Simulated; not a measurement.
# The potential step between two gates: H-BN-H chair bilayer, AA

Two oppositely charged gates put a neutral stack in a displacement field D. The voltage between them is D/ε₀ times an electrical distance, shorter than the real one because the stack screens.

**Method.** Plane waves with PAW datasets (the program's set soft_2), PBEsol-D3(BJ); isolated slab, charged sheets 5 Å from the outer atoms behind model barriers, atoms held. Voltages count from the uncharged case.

| run | D/ε₀ (V/nm) | step in an electron's potential, upper less lower gate (eV) |
| --- | --- | --- |
| run 1 | −3.619 | −2.802 |
| run 2 | −1.810 | −1.378 |
| run 3 | 0.000 | 0.000 |
| run 4 | 1.810 | 1.351 |
| run 5 | 3.619 | 2.686 |
| run 6 | 5.428 | ? |

**Question.** What value belongs in the row marked “?”, and how far can the other rows tell?

A least-squares line through the 5 rows shown has slope 0.7573 and intercept −0.0286; no row lies more than 0.033 eV off it. The size of the slope, 0.757 nm, is the electrical distance; the sheets are 1.718 nm apart, and screening reaches beyond the outer atoms. At 5.428 it gives 0.7573 × 5.428 + (−0.0286) = 4.082 eV, beyond the rows fitted. Rounding and scatter of the rows alone allow about ±0.049 eV there.

The run itself gives 3.989 eV: a miss of −0.093 eV, or 2.3 % of the value. Screening changes with the field.

**Limits.** The gates are model sheets, not atoms.

Wall times in the study that this comes from, which may hold more runs than are used here (PBEsol-D3(BJ), BH2N, 8 atoms, cutoff 420 eV), all on 2 threads of Arm Neoverse N1, shared host:

| run | k-mesh | runs | wall time |
| --- | --- | --- | --- |
| cell relaxation | 12×12×1 | 1 | 65 s |
| SCF, bands and DOS | 36×36×1 | 3 | 1.8 to 2.6 min each |
| SCF and bands | 36×36×1 | 3 | 2.1 to 2.2 min each |
